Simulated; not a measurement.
# Simulated STM of Cu(100)-c(2x2)-Au surface alloy, part 2 of 3

Wanted: filled- and empty-state images of Cu(100)-c(2x2)-Au surface alloy.

Plane-wave DFT, LDA, built-in PAW (the session's first sound run).

So far, work function, upper face (eV): step 2 (relaxation) 5.26.

**3. Band densities for the images**

This step: plane-wave DFT, LDA, built-in PAW; Tersoff-Hamann images.

In the Tersoff-Hamann model the current follows the density of the states between the Fermi level and the bias, at the tip's place. That density is a faint tail, so the mesh is dense, empty bands are added and converged tightly, and narrow windows give the spectrum.

File input.yaml:

```yaml
crystal:
  lattice:
    - [3.61, 0.0, 0.0]
    - [0.0, 3.61, 0.0]
    - [0.0, 0.0, 22.779]
  atoms:
    - { symbol: Cu, position: [0.0, 0.5, 0.373150709] }
    - { symbol: Cu, position: [0.5, 0.0, 0.373150709] }
    - { symbol: Cu, position: [0.0, 0.0, 0.4523903595] }
    - { symbol: Cu, position: [0.5, 0.5, 0.4523903595] }
    - { symbol: Cu, position: [0.0, 0.5, 0.5270353485] }
    - { symbol: Cu, position: [0.5, 0.0, 0.5270353485] }
    - { symbol: Cu, position: [0.0, 0.0, 0.6035850526] }
    - { symbol: Au, position: [0.5, 0.5, 0.6098358451] }
kpoints:
  mp_grid: { grid: [16, 16, 1] }
hamiltonian:
  xc: lda
scf:
  occupations: { method: fermi_dirac, width: 0.05 }
  convergence: { dr2_threshold: 1.0e-09 }
  n_extra_bands: 18
efield:
  axis: 3
  dipole_correction: true
  ramp_position: 0.97
  ramp_width: 0.06
output:
  band_densities:
    - { e_range: [-0.2, 0] }
    - { e_range: [-0.7, 0] }
    - { e_range: [-1.5, 0] }
    - { e_range: [0, 0.2] }
    - { e_range: [0, 0.7] }
    - { e_range: [0, 1.5] }
    - { e_range: [-2.0, -1.8] }
    - { e_range: [-1.8, -1.6] }
    - { e_range: [-1.6, -1.4] }
    - { e_range: [-1.4, -1.2] }
    - { e_range: [-1.2, -1.0] }
    - { e_range: [-1.0, -0.8] }
    - { e_range: [-0.8, -0.6] }
    - { e_range: [-0.6, -0.4] }
    - { e_range: [-0.4, -0.2] }
    - { e_range: [0.2, 0.4] }
    - { e_range: [0.4, 0.6] }
    - { e_range: [0.6, 0.8] }
    - { e_range: [0.8, 1.0] }
    - { e_range: [1.0, 1.2] }
    - { e_range: [1.2, 1.4] }
    - { e_range: [1.4, 1.6] }
    - { e_range: [1.6, 1.8] }
    - { e_range: [1.8, 2.0] }
  band_residual_tolerance: 0.0001
  dos: { projected: true, e_range: [-5, 4] }
  write_potential: true
  write_density: true
  volumetric_format: npy
```

Run with:

```bash
$ dft run input.yaml --threads 4 --pin off --max-ram 6144MiB --backend cpu --events-out ev --progress --plain --runs-dir out
```

Numbers of over 12 decimals in the logs are rounded to 6 here.

The program printed:

```text
[...]
Crystal: 8 atoms, lattice volume = 296.858 Å³
Basis set: ecut = 420 eV, 5781 PW (Γ)
Bands: 94, of which v1, the nominal top of the filled ones, is band 76 counted from 1 (75 counted from 0)
Symmetry: 8 space group operations
[...]
k-points: 45 of 256
[...]
SCF iter   1: F=—  HF=-58752.161123 eV  |F-HF|=—  |Δ(HF+E_count)|=         —  Δρ=1.21e-2  dr2=3.07e-1  ethr=1.77e-3  p=-0.014 e·Å  D=-8.27e-3 V/Å  ΔV_dip=0.19 eV  dr2_dipole=1.60e-2  V_vac-E_F(+/−)=5.03/4.84 eV  ⟨swp⟩=7.5  Hψ=18262  notcnv=0  defer=226
[...]
SCF iter  13: F=-58752.116257 eV  HF=-58752.116257 eV  |F-HF|=9.09e-10  |Δ(HF+E_count)|=   2.53e-9  Δρ=4.03e-7  dr2=4.03e-10  ethr=1.00e-12  p=-0.024 e·Å  D=-1.45e-2 V/Å  ΔV_dip=0.33 eV  dr2_dipole=5.30e-11  V_vac-E_F(+/−)=5.29/4.96 eV  ⟨swp⟩=17.4  Hψ=19159  notcnv=0
SCF 1 converged in 13 iterations: F = -58752.116257 eV  dr2 = 4.03e-10
[...]
SCF converged after 13 iterations
Free energy (F): -58752.116257 eV
[...]
Internal energy: -58752.095208 eV  (E = F + TS)
E sigma→0 (E₀):  -58752.105732 eV
Entropy (-TS):   -0.021049 eV (-2.631 meV/atom)
Fermi energy:    2.335877 eV
Dipole field:    D = -0.014446 V/Å  (p = -0.023699 e·Å, saw-weighted, corrected)
Work function:   Φ+ = 5.2865 eV   Φ− = 4.9575 eV
[...]
--- Band table (eV; the first three rows and the last of 45) ---
  k-point 0: bands = [... 72 lower, 0.9006, 1.2769, 1.4932, 1.8238, 3.5794, 4.7299, 4.7299, 7.1412, ... 14 higher]
  k-point 1: bands = [... 72 lower, 0.8943, 1.2411, 1.4250, 1.9286, 3.6891, 4.4078, 4.8468, 6.7329, ... 14 higher]
  k-point 2: bands = [... 72 lower, 0.8759, 1.1410, 1.2574, 2.1997, 3.6535, 3.9970, 5.1700, 5.7880, ... 14 higher]
  k-point 44: bands = [... 72 lower, 1.9918, 1.9918, 2.0712, 2.2451, 2.2596, 2.2596, 2.3047, 2.3049, ... 14 higher]
--- Band densities, each state counted as filled ---
  window                                       electrons  max residual (eV)  cut levels
  e_range: [-0.2, 0]                            0.664062             4.3e-6           0
  e_range: [-0.7, 0]                            1.914062             4.3e-6           0
  e_range: [-1.5, 0]                            6.968750             4.3e-6           0
  e_range: [0, 0.2]                             0.437500             2.0e-5           0
  e_range: [0, 0.7]                             1.750000             4.6e-5           0
  e_range: [0, 1.5]                             3.601562             4.6e-5           0
  e_range: [-2, -1.8]                           6.132812             2.9e-6           0
  e_range: [-1.8, -1.6]                         7.585938             2.9e-6           0
  e_range: [-1.6, -1.4]                         5.835938             2.8e-6           0
  e_range: [-1.4, -1.2]                         0.984375             3.0e-6           0
  e_range: [-1.2, -1]                           0.648438             3.0e-6           0
  e_range: [-1, -0.8]                           0.695312             2.2e-6           0
  e_range: [-0.8, -0.6]                         0.625000             2.3e-6           0
  e_range: [-0.6, -0.4]                         0.414062             2.4e-6           0
  e_range: [-0.4, -0.2]                         0.398438             2.8e-6           0
  e_range: [0.2, 0.4]                           0.562500             2.4e-5           0
  e_range: [0.4, 0.6]                           0.687500             4.6e-5           0
  e_range: [0.6, 0.8]                           0.343750             2.5e-5           0
  e_range: [0.8, 1]                             0.437500             2.9e-5           0
  e_range: [1, 1.2]                             0.468750             3.6e-5           0
  e_range: [1.2, 1.4]                           0.382812             3.1e-5           0
  e_range: [1.4, 1.6]                           0.437500             2.3e-5           0
  e_range: [1.6, 1.8]                           0.593750             3.0e-5           0
  e_range: [1.8, 2]                             0.375000             2.1e-5           0
```

Elapsed: 50 s, on 4 threads of Arm Neoverse V2, shared host; peak memory 1.7 GiB.

This step gave:

```
energy at zero smearing        : -58752.1057 eV
work function, upper face      : 5.287 eV
work function, lower face      : 4.957 eV
dipole along the normal        : -0.02370 e·Å
decay constant at -0.2 V       : 1.217 Å⁻¹
decay constant at -0.7 V       : 1.235 Å⁻¹
decay constant at -1.5 V       : 1.274 Å⁻¹
decay constant at +0.2 V       : 1.231 Å⁻¹
decay constant at +0.7 V       : 1.192 Å⁻¹
decay constant at +1.5 V       : 1.117 Å⁻¹
step between the vacuum levels : 0.3291 eV
```

Tip height over the top atom over a1 and a2. Constant current at the density 5.542e-04 e/Å^3, sample bias +1.5 V.

Ten even steps from '_' (2.93 Å) to '@' (3.10 Å):
```
____________......::::::::::::::::......__________
__________......::::::::----::::::::......________
________......::::----------------::::......______
______......::::----============----::::......____
____......::----======++++++++======----::......__
........::----====++++********++++====----::......
......::::--==++++****########****++++==--::::....
....::::--====++**######%%%%######**++====--::::..
::::::----==++**####%%%%%%%%%%%%####**++==----::::
::::::--====++**##%%%%@@@@@@@@%%%%##**++====--::::
::::::--==++**####%%@@@@@@@@@@@@%%####**++==--::::
::::----==++**##%%%%@@@@@@@@@@@@%%%%##**++==----::
::::----==++**##%%%%@@@@@@@@@@@@%%%%##**++==----::
::::::--==++**####%%@@@@@@@@@@@@%%####**++==--::::
::::::--====++**##%%%%@@@@@@@@%%%%##**++====--::::
::::::----==++**####%%%%%%%%%%%%####**++==----::::
....::::--====++**######%%%%######**++====--::::..
......::::--==++++****########****++++==--::::....
........::----====++++********++++====----::......
____......::----======++++++++======----::......__
______......::::----============----::::......____
________......::::----------------::::......______
__________......::::::::----::::::::......________
____________......::::::::::::::::......__________
____________......::::::::::::::::......__________
```
Columns: a1 from 0 to 0.96; rows upwards: a2 from 0 to 0.96.

Tip height over the top atom over a1 and a2. Constant current at the density 6.403e-06 e/Å^3, sample bias +1.5 V.

Ten even steps from '_' (4.977 Å) to '@' (5.023 Å):
```
________....::------============------::....______
______....::::----================----::::....____
____......::----====++++++++++++====----::......__
........::----====++++++++++++++++====----::......
....::::----====++++************++++====----::::..
::::::----====++******########******++====----::::
::------====++****################****++====------
------====++****####%%%%%%%%%%%%####****++====----
----====++++**####%%%%%%@@@@%%%%%%####**++++====--
======++++****##%%%%@@@@@@@@@@@@%%%%##****++++====
======++++**####%%%%@@@@@@@@@@@@%%%%####**++++====
======++++**####%%@@@@@@@@@@@@@@@@%%####**++++====
======++++**####%%@@@@@@@@@@@@@@@@%%####**++++====
======++++**####%%%%@@@@@@@@@@@@%%%%####**++++====
======++++****##%%%%@@@@@@@@@@@@%%%%##****++++====
----====++++**####%%%%%%@@@@%%%%%%####**++++====--
------====++****####%%%%%%%%%%%%####****++====----
::------====++****################****++====------
::::::----====++******########******++====----::::
....::::----====++++************++++====----::::..
........::----====++++++++++++++++====----::......
____......::----====++++++++++++====----::......__
______....::::----================----::::....____
________....::------============------::....______
________....::::----============----::::....______
```
Columns: a1 from 0 to 0.96; rows upwards: a2 from 0 to 0.96.

Tip height over the top atom over a1 and a2. Constant current at the density 1.769e-04 e/Å^3, sample bias -0.7 V.

Values in Å, 12 rows by 16 columns, each cell a mean:
```
2.95 2.95 2.96 2.96 2.96 2.97 2.97 2.97 2.97 2.97 2.97 2.97 2.96 2.96 2.95 2.95
2.95 2.96 2.96 2.97 2.98 2.98 2.99 2.99 3.00 2.99 2.99 2.98 2.97 2.97 2.96 2.96
2.96 2.96 2.97 2.98 3.00 3.01 3.02 3.03 3.03 3.02 3.02 3.00 2.99 2.98 2.97 2.96
2.96 2.97 2.98 3.00 3.02 3.03 3.05 3.06 3.06 3.05 3.04 3.03 3.01 2.99 2.97 2.97
2.97 2.97 2.99 3.01 3.03 3.05 3.07 3.08 3.08 3.07 3.06 3.04 3.02 3.00 2.98 2.97
2.97 2.98 2.99 3.01 3.04 3.06 3.08 3.09 3.09 3.09 3.07 3.05 3.03 3.01 2.99 2.97
2.97 2.97 2.99 3.01 3.04 3.06 3.07 3.09 3.09 3.08 3.07 3.05 3.03 3.01 2.98 2.97
2.96 2.97 2.99 3.00 3.02 3.04 3.06 3.07 3.07 3.07 3.05 3.04 3.02 3.00 2.98 2.97
2.96 2.96 2.98 2.99 3.01 3.02 3.03 3.04 3.04 3.04 3.03 3.02 3.00 2.99 2.97 2.96
2.96 2.96 2.97 2.98 2.99 3.00 3.00 3.01 3.01 3.01 3.00 2.99 2.98 2.97 2.96 2.96
2.95 2.95 2.96 2.96 2.97 2.97 2.98 2.98 2.98 2.98 2.98 2.97 2.97 2.96 2.96 2.95
2.95 2.95 2.95 2.96 2.96 2.96 2.97 2.97 2.97 2.97 2.97 2.96 2.96 2.96 2.95 2.95
```
Columns: a1 from 0 to 0.96; rows upwards: a2 from 0 to 0.96.

Tip height over the top atom over a1 and a2. Constant current at the density 1.273e-06 e/Å^3, sample bias -0.7 V.

Ten even steps from '0' (4.982 Å) to '9' (5.020 Å):
```
0000112233333333332211000
0001112233344443332211100
0011122334444444433221110
1111223344555555443322111
1112233455566665554332211
2222334556667766655433222
2223345566777777665543322
2333455677788887776554333
3334456678888888876654433
3334556778899998877655433
3344566788999999887665443
3344567788999999887765443
3344567788999999887765443
3344566788999999887665443
3334556778899998877655433
3334456678888888876654433
2333455677788887776554333
2223345566777777665543322
2222334556667766655433222
1112233455566665554332211
1111223344555555443322111
0011122334444444433221110
0001112233344443332211100
0000112233333333332211000
0000112223333333322211000
```
Columns: a1 from 0 to 0.96; rows upwards: a2 from 0 to 0.96.

Density over a1 and a2. Constant height 5 Å over the top atom, sample bias +0.2 V.

Values in units of 1e-7 e/Å³, 12 rows by 16 columns, each cell a mean:
```
2.3 2.3 2.3 2.3 2.3 2.3 2.3 2.3 2.3 2.3 2.3 2.3 2.3 2.3 2.3 2.3
2.3 2.3 2.3 2.3 2.3 2.3 2.3 2.3 2.3 2.3 2.3 2.3 2.3 2.3 2.3 2.3
2.3 2.3 2.3 2.3 2.3 2.3 2.3 2.3 2.3 2.3 2.3 2.3 2.3 2.3 2.3 2.3
2.3 2.3 2.3 2.3 2.3 2.3 2.4 2.4 2.4 2.4 2.3 2.3 2.3 2.3 2.3 2.3
2.3 2.3 2.3 2.3 2.3 2.4 2.4 2.4 2.4 2.4 2.4 2.3 2.3 2.3 2.3 2.3
2.3 2.3 2.3 2.3 2.3 2.4 2.4 2.4 2.4 2.4 2.4 2.4 2.3 2.3 2.3 2.3
2.3 2.3 2.3 2.3 2.3 2.4 2.4 2.4 2.4 2.4 2.4 2.4 2.3 2.3 2.3 2.3
2.3 2.3 2.3 2.3 2.3 2.3 2.4 2.4 2.4 2.4 2.4 2.3 2.3 2.3 2.3 2.3
2.3 2.3 2.3 2.3 2.3 2.3 2.3 2.3 2.3 2.3 2.3 2.3 2.3 2.3 2.3 2.3
2.3 2.3 2.3 2.3 2.3 2.3 2.3 2.3 2.3 2.3 2.3 2.3 2.3 2.3 2.3 2.3
2.3 2.3 2.3 2.3 2.3 2.3 2.3 2.3 2.3 2.3 2.3 2.3 2.3 2.3 2.3 2.3
2.3 2.3 2.3 2.3 2.3 2.3 2.3 2.3 2.3 2.3 2.3 2.3 2.3 2.3 2.3 2.3
```
Columns: a1 from 0 to 0.96; rows upwards: a2 from 0 to 0.96.

Table of local density of states 4 A over the top atom by energy, zero at the Fermi level; values in e/(Å³ eV):

```csv
energy (eV),mean over the cell,over Au (atom 8),over Cu (atom 7)
-1.90,8.6e-6,1.1e-5,7.5e-6
-1.70,8.1e-6,1.0e-5,7.5e-6
-1.50,1.0e-5,1.2e-5,9.4e-6
-1.30,7.6e-6,9.0e-6,6.7e-6
-1.10,2.5e-6,2.6e-6,2.5e-6
-0.90,9.4e-6,1.1e-5,8.4e-6
-0.70,7.4e-6,9.3e-6,6.3e-6
-0.50,1.8e-5,2.1e-5,1.7e-5
-0.30,1.2e-5,1.2e-5,1.1e-5
-0.10,4.0e-5,4.5e-5,3.7e-5
0.10,1.4e-5,1.4e-5,1.3e-5
0.30,3.7e-5,4.3e-5,3.2e-5
0.50,2.7e-5,2.8e-5,2.6e-5
0.70,4.2e-5,4.7e-5,3.8e-5
0.90,2.4e-5,2.8e-5,2.1e-5
1.10,3.7e-5,4.5e-5,3.1e-5
1.30,8.0e-5,8.8e-5,7.4e-5
1.50,6.5e-5,7.0e-5,6.2e-5
1.70,1.5e-4,1.7e-4,1.2e-4
1.90,4.0e-5,3.9e-5,4.3e-5
```

States from -0.7 to 0 eV. Planar mean of the window's density against height over the top atom:

```csv
height over the top atom (Å),planar mean of the window's density (e/Å³)
1.50,0.00492
1.75,0.00302
2.00,0.00178
2.25,0.00102
2.50,5.8e-4
2.75,3.2e-4
3.00,1.8e-4
3.25,9.7e-5
3.50,5.2e-5
3.75,2.8e-5
4.00,1.5e-5
4.25,8.2e-6
4.50,4.4e-6
4.75,2.4e-6
5.00,1.3e-6
5.25,6.8e-7
5.50,3.7e-7
5.75,2.0e-7
6.00,1.1e-7
6.25,5.7e-8
6.50,3.1e-8
6.75,1.6e-8
7.00,8.7e-9
```

Projected DOS per atom over height of the atomic layer and energy from the Fermi level. Layers: Cu2 Cu2 Cu2 CuAu from below.

Ten even steps from '_' (0.06 states/eV) to '@' (5.42 states/eV), each cell a mean:
```
________
________
________
________
________
________
________
________
________
________
________
________
..____..
@@**++==
@@++**##
%%++==++
======--
==++##--
--==--..
..++--::
..==..::
__..--**
```
Columns: height of the atomic layer (Å) from 8.5 to 13.8; rows upwards: energy from the Fermi level (eV) from -4.97 to 3.92.

Band density in the ca plane at fractional y = 0.500, with atoms of Cu and Au within 0.2 Å of it.

Values in units of 1e-2 Å⁻³, 5 rows by 16 columns, each cell a mean:
```
0.1 0.5 1.8 0.6 0.2 0.7 2.5 0.3 0.4 0.3 0.0 0.0 0.0 0.0 0.0 0.0
0.1 0.3 0.5 0.3 1.3 0.4 0.2 0.4 0.9 0.5 0.1 0.0 0.0 0.0 0.0 0.0
0.1 0.3 0.4 0.4 6.5 0.9 0.2 0.9 1.7 0.7 0.1 0.0 0.0 0.0 0.0 0.0
0.1 0.3 0.5 0.3 0.5 0.4 0.3 0.4 0.7 0.4 0.1 0.0 0.0 0.0 0.0 0.0
0.1 0.6 3.0 0.9 0.2 1.0 4.8 0.3 0.4 0.2 0.0 0.0 0.0 0.0 0.0 0.0
```
Columns run along c (16.0 Å, from fractional 0.26 to 0.96 of the cell), rows up along a (3.6 Å). Atoms in or near the plane, at fractional coordinates: Cu at (0.37, 0.00), Cu at (0.45, 0.50), Cu at (0.53, 0.00), Au at (0.61, 0.50).

Band density in the ca plane at fractional y = 0.500, with atoms of Cu and Au within 0.2 Å of it.

Ten steps, logarithmic in the rise over the least value, from '0' (0.00 Å⁻³) to '9' (0.37 Å⁻³), each cell a mean:
```
00123458731122347863222222110000000000000000
00122334322222233432223332110000000000000000
00112233222343322221234433210000000000000000
00012222222687432111356444310000000000000000
00012222222798432111456544310000000000000000
00112222222565322211345443210000000000000000
00112333322232222222233333210000000000000000
00123446532222235643222222110000000000000000
00123469841122348973222222100000000000000000
```
Columns run along c (16.0 Å, from fractional 0.26 to 0.96 of the cell), rows up along a (3.6 Å). Atoms in or near the plane, at fractional coordinates: Cu at (0.37, 0.00), Cu at (0.45, 0.50), Cu at (0.53, 0.00), Au at (0.61, 0.50).

Band density in the ca plane at fractional y = 0.500, with atoms of Cu and Au within 0.2 Å of it.

Ten steps, logarithmic in the rise over the least value, from '0' (0.0 Å⁻³) to '9' (2.4 Å⁻³), each cell a mean:
```
00001258731000126752001110000000000000000000
00001234310011112221011111000000000000000000
00000111111232111100123221100000000000000000
00000111101576310000234322100000000000000000
00000011001697310000235322100000000000000000
00000111101455210000134321100000000000000000
00001122210111111110012211000000000000000000
00001246520001124531011110000000000000000000
00001369841000137962001100000000000000000000
```
Columns run along c (16.0 Å, from fractional 0.26 to 0.96 of the cell), rows up along a (3.6 Å). Atoms in or near the plane, at fractional coordinates: Cu at (0.37, 0.00), Cu at (0.45, 0.50), Cu at (0.53, 0.00), Au at (0.61, 0.50).

By hand: a state at energy E under a flat barrier decays with κ = 0.512 √(barrier in eV) Å⁻¹. For the window at +0.2 V the mean barrier is 5.29 − (+0.10) = 5.19 eV, so κ = 1.17 Å⁻¹ for states at the zone centre; the fit gives 1.23 Å⁻¹. It is larger, as for states with momentum along the surface, which decay faster.

Over the biases and setpoints the corrugation runs from 0.017 to 0.16 Å.

(Continued in part 3 of 3.)

[Logs are printed without paths, hosts, clocks, repeated set-up lines and the standing remarks that a program may print on its own settings, such as how far it seeks lower states.]

[Hosts, paths, dates, database ids (printed as entryN), source tags and the programs' standing remarks are cut or masked in the printed files.]
